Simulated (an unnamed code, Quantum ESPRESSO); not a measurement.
# Thickness dependence of 1T-MgF2, part 6 of 7

Wanted: polarisability and band edges of 1T-MgF2, layer by layer.

Quantum ESPRESSO 7.5; plane-wave DFT, RPBE, GBRV ultrasoft pseudopotentials made under PBE; geometry by the unnamed code with PAW datasets.

So far. Step 6 (Electrostatic potential, 1 layer): The slope in the vacuum is 0.100 eV/Å for an applied 0.10 V/Å, as it should be. Step 13 (Potential by pp.x, 2 layers): The slope in the vacuum is 0.100 eV/Å for an applied 0.10 V/Å, as it should be.

## Step 16: Geometry from the unnamed code, 3 layers

Level of this step: plane-wave DFT, PBE-D3(BJ), unnamed-code PAW (unnamed code).

System of this step: 1T-MgF2, 3 layers, AA stacking. The cell holds 9 atoms: 6 F and 3 Mg. Its edges and angles: a = 3.100 Å, b = 3.100 Å, c = 28.967 Å, α = 90.0°, β = 90.0°, γ = 120.0°. It derives from MgF2. Vacuum lies along c.

The input, input.yaml:

```yaml
crystal:
  lattice:
    - [3.1, 0.0, 0.0]
    - [-1.55, 2.6846787517, 0.0]
    - [0.0, 0.0, 28.966563146]
  atoms:
    - { symbol: F, position: [0.6666666667, 0.3333333333, 0.2934417852] }
    - { symbol: Mg, position: [0.0, 0.0, 0.3243197042] }
    - { symbol: F, position: [0.3333333333, 0.6666666667, 0.3551976232] }
    - { symbol: F, position: [0.6666666667, 0.3333333333, 0.469122081] }
    - { symbol: Mg, position: [0.0, 0.0, 0.5] }
    - { symbol: F, position: [0.3333333333, 0.6666666667, 0.530877919] }
    - { symbol: F, position: [0.6666666667, 0.3333333333, 0.6448023768] }
    - { symbol: Mg, position: [0.0, 0.0, 0.6756802958] }
    - { symbol: F, position: [0.3333333333, 0.6666666667, 0.7065582148] }
kpoints:
  mp_grid: { grid: [12, 12, 1] }
hamiltonian:
  xc: pbe
  dispersion: d3bj
scf:
  occupations: { method: fermi_dirac, width: 0.05 }
  convergence: { dr2_threshold: 1.0e-08 }
efield:
  axis: 3
  dipole_correction: true
  ramp_position: 0.97
  ramp_width: 0.04
relax:
  f_tol: 0.01
  cell: { fix: [c, alpha, beta] }
output:
  write_potential: true
  write_density: true
  volumetric_format: npy
```

On the command line:

```sh
$ dft run input.yaml --threads 4 --pin off --max-ram 8192MiB --backend cpu --events-out ev --progress --plain --runs-dir out
```

Numbers of over 12 decimals in the logs are rounded to 6 here.

Output:

```text
[...]
Crystal: 9 atoms, lattice volume = 241.074 Å³
Basis set: ecut = 420 eV, 4681 PW (Γ), exchange–correlation on 48×48×400 points (8 copies of the dense FFT grid, shifted against one another)
Bands: 45, of which v1, the nominal top of the filled ones, is band 36 counted from 1 (35 counted from 0)
Symmetry: 6 space group operations
k-points: 19 of 144 (time reversal used)
[...]
SCF iter   1: F=—  HF=-10636.526878 eV  |F-HF|=—  |Δ(HF+E_count)|=         —  Δρ=9.66e-4  dr2=2.31e-3  ethr=1.77e-3  p=-0.000 e·Å  D=-9.92e-5 V/Å  ΔV_dip=0.00 eV  dr2_dipole=6.43e-7  V_vac-E_F(+/−)=5.68/5.68 eV  ⟨swp⟩=8.4  Hψ=3957  notcnv=0  defer=4
[...]
SCF iter   7: F=-10636.531502 eV  HF=-10636.531502 eV  |F-HF|=3.45e-8  |Δ(HF+E_count)|=   8.19e-8  Δρ=1.64e-6  dr2=4.07e-9  ethr=1.39e-11  p=0.000 e·Å  D=2.35e-6 V/Å  ΔV_dip=-0.00 eV  dr2_dipole=2.18e-12  V_vac-E_F(+/−)=5.84/5.84 eV  ⟨swp⟩=8.2  Hψ=5761  notcnv=0
SCF 1 converged in 7 iterations: F = -10636.531502 eV  dr2 = 4.07e-9
[...]
relax step   1: F+E_penalty+E_count = -10636.53150236 eV  Δ(F+E_penalty+E_count) = +0.000e0 eV  max|allowed force component| = 5.459e-1 eV/Å  Δτ_max = 0.0000 Å  P = +1.198 GPa  Ω = 241.074 Å³  fix = [c, alpha, beta]  reactions: c +1.501 GPa  (7 SCF iters, accepted)
Crystal: 9 atoms, lattice volume = 238.173 Å³
Basis set: ecut = 420 eV, 4633 PW (Γ), exchange–correlation on 48×48×400 points (8 copies of the dense FFT grid, shifted against one another)
[...]
SCF iter   8: F=-10636.625153 eV  HF=-10636.625153 eV  |F-HF|=3.64e-10  |Δ(HF+E_count)|=   2.41e-8  Δρ=1.02e-6  dr2=1.18e-9  ethr=1.39e-11  p=0.000 e·Å  D=1.08e-6 V/Å  ΔV_dip=-0.00 eV  dr2_dipole=1.03e-13  V_vac-E_F(+/−)=6.00/6.00 eV  ⟨swp⟩=9.3  Hψ=5530  notcnv=0
SCF 2 converged in 8 iterations: F = -10636.625153 eV  dr2 = 1.18e-9
[...]
relax step   2: F+E_penalty+E_count = -10636.62515279 eV  Δ(F+E_penalty+E_count) = -9.365e-2 eV  max|allowed force component| = 2.033e-1 eV/Å  Δτ_max = 0.1942 Å  P = +0.620 GPa  Ω = 238.173 Å³  energy of the carried Pulay correction = +5.339e-3 eV  fix = [c, alpha, beta]  reactions: c +0.335 GPa  (8 SCF iters, accepted)
Crystal: 9 atoms, lattice volume = 238.605 Å³
[...]
SCF iter   8: F=-10636.654422 eV  HF=-10636.654422 eV  |F-HF|=1.19e-9  |Δ(HF+E_count)|=   1.22e-8  Δρ=9.08e-7  dr2=8.86e-10  ethr=1.39e-11  p=0.000 e·Å  D=1.40e-6 V/Å  ΔV_dip=-0.00 eV  dr2_dipole=1.06e-14  V_vac-E_F(+/−)=6.08/6.08 eV  ⟨swp⟩=10.0  Hψ=5659  notcnv=0
SCF 3 converged in 8 iterations: F = -10636.654422 eV  dr2 = 8.86e-10
[...]
relax step   3: F+E_penalty+E_count = -10636.65442220 eV  Δ(F+E_penalty+E_count) = -2.927e-2 eV  max|allowed force component| = 2.145e-2 eV/Å  Δτ_max = 0.1916 Å  P = +0.032 GPa  Ω = 238.605 Å³  energy of the carried Pulay correction = +4.540e-3 eV  fix = [c, alpha, beta]  reactions: c -0.352 GPa  (8 SCF iters, accepted)
[...]
relax step   4: F+E_penalty+E_count = -10636.66826958 eV  Δ(F+E_penalty+E_count) = -1.385e-2 eV  max|allowed force component| = 7.341e-2 eV/Å  Δτ_max = 0.1972 Å  P = -0.190 GPa  Ω = 239.644 Å³  energy of the carried Pulay correction = +2.624e-3 eV  fix = [c, alpha, beta]  reactions: c -0.423 GPa  (8 SCF iters, accepted)
[...]
relax step   5: F+E_penalty+E_count = -10636.66989741 eV  Δ(F+E_penalty+E_count) = -1.628e-3 eV  max|allowed force component| = 7.249e-2 eV/Å  Δτ_max = 0.1997 Å  P = -0.138 GPa  Ω = 240.505 Å³  energy of the carried Pulay correction = +1.043e-3 eV  fix = [c, alpha, beta]  reactions: c -0.122 GPa  (8 SCF iters, accepted)
[...]
relax step   6: F+E_penalty+E_count = -10636.67232237 eV  Δ(F+E_penalty+E_count) = -2.425e-3 eV  max|allowed force component| = 1.924e-2 eV/Å  Δτ_max = 0.0435 Å  P = +0.059 GPa  Ω = 240.290 Å³  energy of the carried Pulay correction = +1.438e-3 eV  fix = [c, alpha, beta]  reactions: c +0.085 GPa  (7 SCF iters, accepted)
[...]
relax step   7: F+E_penalty+E_count = -10636.67235667 eV  Δ(F+E_penalty+E_count) = -3.430e-5 eV  max|allowed force component| = 7.482e-3 eV/Å  Δτ_max = 0.0159 Å  P = -0.026 GPa  Ω = 240.382 Å³  energy of the carried Pulay correction = +1.268e-3 eV  fix = [c, alpha, beta]  reactions: c -0.019 GPa  (7 SCF iters, accepted)
[...]
relax step   8: F+E_penalty+E_count = -10636.67111753 eV  Δ(F+E_penalty+E_count) = +1.239e-3 eV  max|allowed force component| = 7.467e-3 eV/Å  Δτ_max = 0.0000 Å  P = -0.037 GPa  Ω = 240.382 Å³  fix = [c, alpha, beta]  reactions: c -0.009 GPa  stress off target by 5.16e-2 GPa on what of the cell is left free  SCF on the basis re-selected at this cell (its energy is not comparable with the rows above)  (3 SCF iters)
[...]
relax step   9: F+E_penalty+E_count = -10636.67155322 eV  Δ(F+E_penalty+E_count) = -4.357e-4 eV  max|allowed force component| = 5.065e-4 eV/Å  Δτ_max = 0.0106 Å  P = -0.004 GPa  Ω = 240.177 Å³  energy of the carried Pulay correction = +3.656e-4 eV  fix = [c, alpha, beta]  reactions: c -0.003 GPa  (6 SCF iters, accepted)
[...]
SCF iter   3: F=-10636.671183 eV  HF=-10636.671183 eV  |F-HF|=1.67e-9  |Δ(HF+E_count)|=   4.09e-9  Δρ=1.58e-6  dr2=1.11e-9  ethr=1.05e-11  p=0.000 e·Å  D=1.35e-6 V/Å  ΔV_dip=-0.00 eV  dr2_dipole=5.83e-15  V_vac-E_F(+/−)=6.03/6.03 eV  ⟨swp⟩=6.9  Hψ=5186  notcnv=0
SCF 10 converged in 3 iterations: F = -10636.671183 eV  dr2 = 1.11e-9
relax step  10: F+E_penalty+E_count = -10636.67118339 eV  Δ(F+E_penalty+E_count) = +3.698e-4 eV  max|allowed force component| = 5.058e-4 eV/Å  Δτ_max = 0.0000 Å  P = -0.006 GPa  Ω = 240.177 Å³  fix = [c, alpha, beta]  reactions: c -0.003 GPa  stress off target by 7.00e-3 GPa on what of the cell is left free  SCF on the basis re-selected at this cell (its energy is not comparable with the rows above)  (3 SCF iters)
[...]
SCF converged after 3 iterations
Free energy (F): -10636.671183 eV
[...]
Internal energy: -10636.671183 eV  (E = F + TS)
E sigma→0 (E₀):  -10636.671183 eV
Fermi energy:    -1.156788 eV
Dipole field:    D = 0.000001 V/Å  (p = 0.000002 e·Å, saw-weighted, corrected)
Work function:   Φ+ = 6.0293 eV   Φ− = 6.0294 eV
[...]
--- Forces (eV/Å), atoms counted from 1 ---
  atom   1  F     -0.00000000    -0.00000000    -0.00011038
  atom   2  Mg     0.00000000    -0.00000000     0.00021348
  atom   3  F      0.00000000     0.00000000    -0.00030187
  atom   4  F      0.00000000    -0.00000000     0.00050582
  atom   5  Mg    -0.00000000     0.00000000     0.00000107
  atom   6  F      0.00000000     0.00000000    -0.00050546
  atom   7  F      0.00000000    -0.00000000     0.00029996
  atom   8  Mg     0.00000000     0.00000000    -0.00021337
  atom   9  F      0.00000000     0.00000000     0.00011049
  max |Σ_I F_I| component: 2.66e-7 eV/Å
--- Stress (GPa, compression-positive) ---
       -0.007002      -0.000000       0.000000
        0.000000      -0.007002       0.000000
        0.000000       0.000000      -0.003440
  P = ⅓ Tr σ = -0.0058 GPa (-0.058 kbar)
--- Band table (eV; the first three rows and the last of 19) ---
  k-point 0: bands = [... 32 lower, -5.2988, -5.2988, -5.1311, -4.8202, 2.2731, 2.7137, 3.4190, 4.3734, ... 5 higher]
  k-point 1: bands = [... 32 lower, -5.3088, -5.2956, -5.0340, -4.7887, 2.5279, 2.9440, 3.6180, 4.5161, ... 5 higher]
  k-point 2: bands = [... 32 lower, -5.3383, -5.1200, -4.9249, -4.7629, 3.2153, 3.5732, 4.1673, 4.9336, ... 5 higher]
  k-point 18: bands = [... 32 lower, -5.1863, -5.1863, -5.0683, -5.0683, 8.1275, 8.3933, 9.0432, 9.0988, ... 5 higher]
--- Relaxed structure (8 steps of the walk, 8 accepted, 2 SCFs on fresh bases) ---
[...]
cell:  # Å, volume = 240.1768 Å³
    - [3.094224, 0, 0]
    - [-1.547112, 2.679677, 0]
    - [0, 0, 28.966563146]
  atoms:
    - { symbol: F, position: [0.666667, 0.333333, 0.314430] }
    - { symbol: Mg, position: [2.3644682620504246e-17, 0, 0.347112] }
    - { symbol: F, position: [0.333333, 0.666667, 0.379621] }
    - { symbol: F, position: [0.666667, 0.333333, 0.467491] }
    - { symbol: Mg, position: [0, 0, 0.500000] }
    - { symbol: F, position: [0.333333, 0.666667, 0.532509] }
    - { symbol: F, position: [0.666667, 0.333333, 0.620379] }
    - { symbol: Mg, position: [-2.364462716013179e-17, 0, 0.652888] }
    - { symbol: F, position: [0.333333, 0.666667, 0.685570] }
```

Run time: 42 s. Hardware: 4 threads of Arm Neoverse V2, shared host; peak memory 0.63 GiB; 2.7 min of CPU time.

Relaxation path:

```
step  energy less that of the first step (eV)  largest force component (eV/Å)  pressure (GPa)  volume (Å³)
   1                                   0.0000                          0.5459            1.20       241.07
   2                                  -0.0937                          0.2033            0.62       238.17
   3                                  -0.1229                          0.0214            0.03       238.60
   4                                  -0.1368                          0.0734           -0.19       239.64
   5                                  -0.1384                          0.0725           -0.14       240.50
   6                                  -0.1408                          0.0192            0.06       240.29
   7                                  -0.1409                          0.0075           -0.03       240.38
  8*                                  -0.1396                          0.0075           -0.04       240.38
   9                                  -0.1401                          0.0005            0.00       240.18
 10*                                  -0.1397                          0.0005           -0.01       240.18
```

Relaxation steps marked * repeat the geometry before them on a plane-wave basis chosen anew for their cell, so energy and pressure can jump there.

Forces are held to the 6 operations that the run works with; a distortion that breaks them can't arise in this run.

```
cell as run  before  after  change
      a (Å)   3.100  3.094  -0.2 %
      b (Å)   3.100  3.094  -0.2 %
```

The atoms that moved most (Å, along periodic axes as changes of fractional coordinates times the final cell, across vacuum about the mean position):

```
atom     dx     dy      dz  length
  F3  0.000  0.000   0.707   0.707
  F7  0.000  0.000  -0.707   0.707
 Mg2  0.000  0.000   0.660   0.660
 Mg8  0.000  0.000  -0.660   0.660
  F1  0.000  0.000   0.608   0.608
  F9  0.000  0.000  -0.608   0.608
  F4  0.000  0.000  -0.047   0.047
  F6  0.000  0.000   0.047   0.047
```

The relaxed structure:

```cif
data_structure
_symmetry_space_group_name_H-M 'P 1'
_symmetry_Int_Tables_number 1
_cell_length_a 3.0942
_cell_length_b 3.0942
_cell_length_c 28.9666
_cell_angle_alpha 90.000
_cell_angle_beta 90.000
_cell_angle_gamma 120.000
_cell_volume 240.18
loop_
_atom_site_label
_atom_site_type_symbol
_atom_site_fract_x
_atom_site_fract_y
_atom_site_fract_z
_atom_site_occupancy
F1 F 0.66667 0.33333 0.31443 1
Mg2 Mg 0.00000 0.00000 0.34711 1
F3 F 0.33333 0.66667 0.37962 1
F4 F 0.66667 0.33333 0.46749 1
Mg5 Mg 0.00000 0.00000 0.50000 1
F6 F 0.33333 0.66667 0.53251 1
F7 F 0.66667 0.33333 0.62038 1
Mg8 Mg 0.00000 0.00000 0.65289 1
F9 F 0.33333 0.66667 0.68557 1
```

Numbers from this step:

* free energy: -10636.6712 eV
* Fermi energy: -1.157 eV
* gap by band count: 7.036 eV
* dipole along the normal: 1.91e-6 e·Å
* vacuum level at the upper face over a Fermi level inside the gap: 6.029 eV
* vacuum level at the lower face over a Fermi level inside the gap: 6.029 eV

## Step 17: Self-consistent run, 3 layers: no field

Level of this step: plane-wave DFT, RPBE, GBRV ultrasoft pseudopotentials made under PBE (Quantum ESPRESSO 7.5). input_dft overrides the functional of the files.

The input, n3.f0.in:

```
&control
  prefix = 'n3.f0'
  outdir = './out'
  pseudo_dir = './pseudo'
  calculation = 'scf'
  tprnfor = .true.
  tefield = .true.
  dipfield = .true.
/
&system
  ibrav = 0
  nat = 9
  ntyp = 2
  ecutwfc = 40
  ecutrho = 200
  input_dft = 'rpbe'
  occupations = 'smearing'
  smearing = 'fd'
  degauss = 0.004
  edir = 3
  emaxpos = 0.97
  eopreg = 0.04
  eamp = 0.0
  nbnd = 40
/
&electrons
  conv_thr = 1e-09
  mixing_beta = 0.4
  electron_maxstep = 120
  mixing_mode = 'plain'
/
ATOMIC_SPECIES
  F   18.9984  f_pbe_v1.4.uspp.F.UPF
  Mg  24.3050  mg_pbe_v1.4.uspp.F.UPF
CELL_PARAMETERS angstrom
  3.09422394113846 -0.00000000000000 -0.00000000000000
  -1.54711197056923 2.67967653802391 0.00000000000000
  -0.00000000000000 0.00000000000000 28.96656314600000
ATOMIC_POSITIONS crystal
  F   0.666666666667 0.333333333333 0.314430060458
  Mg  0.000000000000 0.000000000000 0.347111995314
  F   0.333333333333 0.666666666667 0.379620936436
  F   0.666666666667 0.333333333333 0.467490677370
  Mg  -0.000000000000 0.000000000000 0.499999937532
  F   0.333333333333 0.666666666667 0.532509209230
  F   0.666666666667 0.333333333333 0.620379126484
  Mg  -0.000000000000 0.000000000000 0.652888058147
  F   0.333333333333 0.666666666667 0.685569999029
K_POINTS automatic
  12 12 1 0 0 0
```

On the command line:

```sh
$ OMP_NUM_THREADS=1 mpirun -n 4 pw.x -nk 4 -in n3.f0.in > n3.f0.out
```

Output:

```text
[banner, memory and clock lines left out]
Program PWSCF v.7.5 starts
[...]
number of electrons       =        72.00
     number of Kohn-Sham states=           40
     kinetic-energy cutoff     =      40.0000  Ry
     charge density cutoff     =     200.0000  Ry
[...]
number of k points=    74  Fermi-Dirac smearing, width (Ry)=  0.0040
[...]
Dense  grid:    77425 G-vectors     FFT dimensions: (  27,  27, 250)
[...]
negative rho (up, down):  8.267E-04 0.000E+00
[...]
Starting wfcs are   39 randomized atomic wfcs +    1 random wfcs
[...]
negative rho (up, down):  4.650E-04 0.000E+00
[...]
estimated scf accuracy    <       0.77304773 Ry
[...]
negative rho (up, down):  2.869E-04 0.000E+00
[...]
estimated scf accuracy    <       0.05036125 Ry
[...]
negative rho (up, down):  2.542E-04 0.000E+00
[...]
estimated scf accuracy    <       0.01563303 Ry
[...]
negative rho (up, down):  2.522E-04 0.000E+00
[...]
estimated scf accuracy    <       0.00070748 Ry
[...]
negative rho (up, down):  2.611E-04 0.000E+00
[...]
estimated scf accuracy    <       0.00013102 Ry
[...]
negative rho (up, down):  2.723E-04 0.000E+00
[...]
estimated scf accuracy    <       0.00000694 Ry
[...]
negative rho (up, down):  2.809E-04 0.000E+00
[...]
estimated scf accuracy    <       0.00000007 Ry
[...]
negative rho (up, down):  2.868E-04 0.000E+00
[...]
estimated scf accuracy    <          9.4E-09 Ry
[...]
negative rho (up, down):  2.906E-04 0.000E+00
[...]
Total length         52.5493 bohr
[...]
estimated scf accuracy    <          2.0E-09 Ry
[...]
negative rho (up, down):  2.966E-04 0.000E+00
[...]
Computed dipole along edir(3) :
        Dipole                0.0000 Ry au,          0.0000 Debye
        Dipole field          0.0000 Ry au,
        Potential amp.       -0.0000 Ry
        Total length         52.5493 bohr
[...]
the Fermi energy is    -0.8772 ev
!    total energy              =    -669.54545024 Ry
     estimated scf accuracy    <          6.1E-11 Ry
     smearing contrib. (-TS)   =       0.00000000 Ry
     internal energy E=F+TS    =    -669.54545024 Ry
[...]
one-electron contribution =   -6720.23467683 Ry
     hartree contribution      =    3366.56034616 Ry
     xc contribution           =    -108.43679925 Ry
     ewald contribution        =    2792.56567968 Ry
     electric field correction =       0.00000000 Ry
     convergence has been achieved in  10 iterations
[...]
Total force =     0.017465     Total SCF correction =     0.000038
[...]
```

Read from the output:

- free energy: -9109.6299 eV
- Fermi energy: -0.8772 eV
- dipole along the normal: 0 e·Å
- valence top, on the run's zero: -4.720 eV
- conduction bottom, on the run's zero: 2.584 eV
- gap by band count: 7.303 eV

## Step 18: Potential by pp.x, 3 layers

The input, n3.f0.pot.in:

```
&inputpp
  prefix = 'n3.f0'
  outdir = './out'
  filplot = 'n3.f0.pot.dat'
  plot_num = 11
/
```

On the command line:

```sh
$ OMP_NUM_THREADS=1 mpirun -n 4 pp.x -in n3.f0.pot.in > n3.f0.pot.out
```

Read from the output:

- slope of the potential above: -9.42e-6 eV/Å
- upper vacuum line continued to the top atoms, over the valence top: 9.536 eV
- slope of the potential below: -2.71e-5 eV/Å
- lower vacuum line continued to the bottom atoms, over the valence top: 9.536 eV
- vacuum level at the upper face over the valence top of the mesh: 9.536 eV
- vacuum level at the lower face over the valence top of the mesh: 9.536 eV

## Step 19: SCF with pw.x, 3 layers: field 0.1 V/Å

n3.f1.in is the input of step 17 with these lines changed:

```diff
@@ -1,3 +1,3 @@
 &control
-  prefix = 'n3.f0'
+  prefix = 'n3.f1'
   outdir = './out'
@@ -22,3 +22,3 @@
   eopreg = 0.04
-  eamp = 0.0
+  eamp = 0.00194469
   nbnd = 40
@@ -30,2 +30,3 @@
   mixing_mode = 'plain'
+  startingpot = 'file'
 /
```

On the command line:

```sh
$ cp -r out/n3.f0.save out/n3.f1.save
$ OMP_NUM_THREADS=1 mpirun -n 4 pw.x -nk 4 -in n3.f1.in > n3.f1.out
```

Output:

```text
[banner, memory and clock lines left out]
Program PWSCF v.7.5 starts
[...]
number of electrons       =        72.00
     number of Kohn-Sham states=           40
     kinetic-energy cutoff     =      40.0000  Ry
     charge density cutoff     =     200.0000  Ry
[...]
number of k points=    74  Fermi-Dirac smearing, width (Ry)=  0.0040
[...]
Dense  grid:    77425 G-vectors     FFT dimensions: (  27,  27, 250)
[...]
The initial density is read from file :
[...]
negative rho (up, down):  2.966E-04 0.000E+00
[...]
Starting wfcs are   39 randomized atomic wfcs +    1 random wfcs
[...]
negative rho (up, down):  2.965E-04 0.000E+00
[...]
estimated scf accuracy    <       0.00022363 Ry
[...]
negative rho (up, down):  2.965E-04 0.000E+00
[...]
estimated scf accuracy    <       0.00001390 Ry
[...]
negative rho (up, down):  2.965E-04 0.000E+00
[...]
estimated scf accuracy    <       0.00000052 Ry
[...]
negative rho (up, down):  2.965E-04 0.000E+00
[...]
estimated scf accuracy    <       0.00000003 Ry
[...]
negative rho (up, down):  2.965E-04 0.000E+00
[...]
estimated scf accuracy    <          4.7E-09 Ry
[...]
negative rho (up, down):  2.965E-04 0.000E+00
[...]
Computed dipole along edir(3) :
        Dipole                0.0518 Ry au,          0.1317 Debye
        Dipole field          0.0004 Ry au,
        E field amplitude [Ha a.u.]:  1.9447E-03
        Potential amp.        0.1622 Ry
        Total length         52.5493 bohr
[...]
the Fermi energy is    -1.1050 ev
!    total energy              =    -669.54555098 Ry
     estimated scf accuracy    <          2.1E-10 Ry
     smearing contrib. (-TS)   =       0.00000000 Ry
     internal energy E=F+TS    =    -669.54555098 Ry
[...]
one-electron contribution =   -6720.23383216 Ry
     hartree contribution      =    3366.55952582 Ry
     xc contribution           =    -108.43674364 Ry
     ewald contribution        =    2792.56567968 Ry
     electric field correction =      -0.00018067 Ry
     convergence has been achieved in   6 iterations
[...]
Total force =     0.018994     Total SCF correction =     0.000055
[...]
```

This step gave:

| Item | Value |
| --- | --- |
| free energy | -9109.6313 eV |
| Fermi energy | -1.105 eV |
| dipole along the normal | 0.02742 e·Å |
| valence top, on the run's zero | -4.564 eV |
| conduction bottom, on the run's zero | 2.487 eV |
| gap by band count | 7.051 eV |

## Step 20: Electrostatic potential, 3 layers

The input, n3.f1.pot.in:

```
&inputpp
  prefix = 'n3.f1'
  outdir = './out'
  filplot = 'n3.f1.pot.dat'
  plot_num = 11
/
```

On the command line:

```sh
$ OMP_NUM_THREADS=1 mpirun -n 4 pp.x -in n3.f1.pot.in > n3.f1.pot.out
```

Numbers from this step:

| Item | Value |
| --- | --- |
| slope of the potential above | 0.09999 eV/Å |
| upper vacuum line continued to the top atoms, over the valence top | 9.642 eV |
| slope of the potential below | 0.09997 eV/Å |
| lower vacuum line continued to the bottom atoms, over the valence top | 9.165 eV |

The slope in the vacuum is 0.100 eV/Å for an applied 0.10 V/Å, as it should be.

(Part 6 of 7 ends here.)

[Logs are printed without paths, hosts, clocks, repeated set-up lines and the standing remarks that a program may print on its own settings, such as how far it seeks lower states.]

[Hosts, paths, dates, database ids (printed as entryN), source tags and the programs' standing remarks are cut or masked in the printed files.]

[Maps of the electrostatic potential energy from the unnamed code leave out the sawtooth potential of an applied field or a dipole correction, so their vacuum need not be flat; planar profiles and work functions include it.]
